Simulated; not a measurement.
## SnS2 monolayer (1T): optical mode 3 A1g against strain, fitted and tested on a withheld row

System: SnS2 monolayer (1T), 1 Sn and 2 S in the cell. From the study “SnS2 monolayer (1T): modes against biaxial strain in the plane of the sheet”.

Method: DFT PBE, scalar-relativistic, plane waves, PAW; PAW set soft_1. Settings shared by all rows: cutoff 420 eV. These are harmonic frequencies at zero temperature: anharmonic shifts, linewidths and thermal expansion are left out. Spin-orbit coupling is left out, which can matter for the heavy elements here. The starting cell was built on a prototype and not taken from a measurement. Only the zone centre was solved, so an instability at another wavevector cannot show here. In a sheet the LO-TO splitting vanishes at the zone centre, so no such term is missing here.

Optical modes are counted from below at rest and tracked from member to member by their patterns, and modes that stay within 0.3 cm⁻¹ of each other stand once; labels, where given, are those at rest; the cell is clamped and the atoms are relaxed.

Computed values, one withheld:

| strain (%) | optical mode 3 A1g (cm⁻¹) |
| --- | --- |
| -3 | ? |
| -2 | 306.56 |
| -1 | 300.82 |
| 0 | 294.95 |
| 1 | 288.89 |
| 2 | 282.67 |
| 3 | 276.26 |
| 4 | 269.66 |
| 5 | 262.88 |

Q: Choose a law, fit it, and give the withheld optical mode 3 A1g (strain = -3 %).

**Law.** A mode that keeps its pattern shifts smoothly with strain, linearly at first; a cubic holds the slope and its change. In symbols, ω = c0 + c1 x + c2 x² + c3 x³, x in %, with optical mode 3 A1g in cm⁻¹.

**Fit.** Least squares on 8 rows gives c0 = 294.944, c1 = -5.9678, c2 = -0.083171 and c3 = -0.0011869.

| strain (%) | computed | fit | computed − fit |
| --- | --- | --- | --- |
| -2 | 306.56 | 306.556 | 0.004 |
| -1 | 300.82 | 300.830 | -0.010 |
| 0 | 294.95 | 294.944 | 0.006 |
| 1 | 288.89 | 288.892 | -0.002 |
| 2 | 282.67 | 282.666 | 0.004 |
| 3 | 276.26 | 276.260 | 0.000 |
| 4 | 269.66 | 269.666 | -0.006 |
| 5 | 262.88 | 262.877 | 0.003 |

At zero strain the mode shifts by -5.97 cm⁻¹, or -2.02 %, for each percent of strain.

**Prediction.** At strain = -3 % the law predicts 312.131 cm⁻¹. The computed value is 312.13 cm⁻¹, within one unit of its last digit of the prediction. The row lies beyond the fitted rows, so this is an extrapolation. The miss is of the size of the rounding of the printed values.

Wall times in the study that this comes from, which may hold more runs than are used here (PBE, SnS2, 3 atoms, cutoff 420 eV), all on 4 threads of Arm Neoverse V2, shared host:

| run | k-mesh | runs | wall time |
| --- | --- | --- | --- |
| cell relaxation | 6×6×1 | 1 | 5.2 s |
| cell relaxation | 9×9×1 | 2 | 4.7 to 6.3 s each |
| DFPT phonons | 9×9×1 | 9 | 24 to 31 s each |
| relaxation of atoms | 9×9×1 | 8 | 4.4 to 5.6 s each |

[Hosts, paths, dates, database ids (printed as entryN), source tags and the programs' standing remarks are cut or masked in the printed files.]
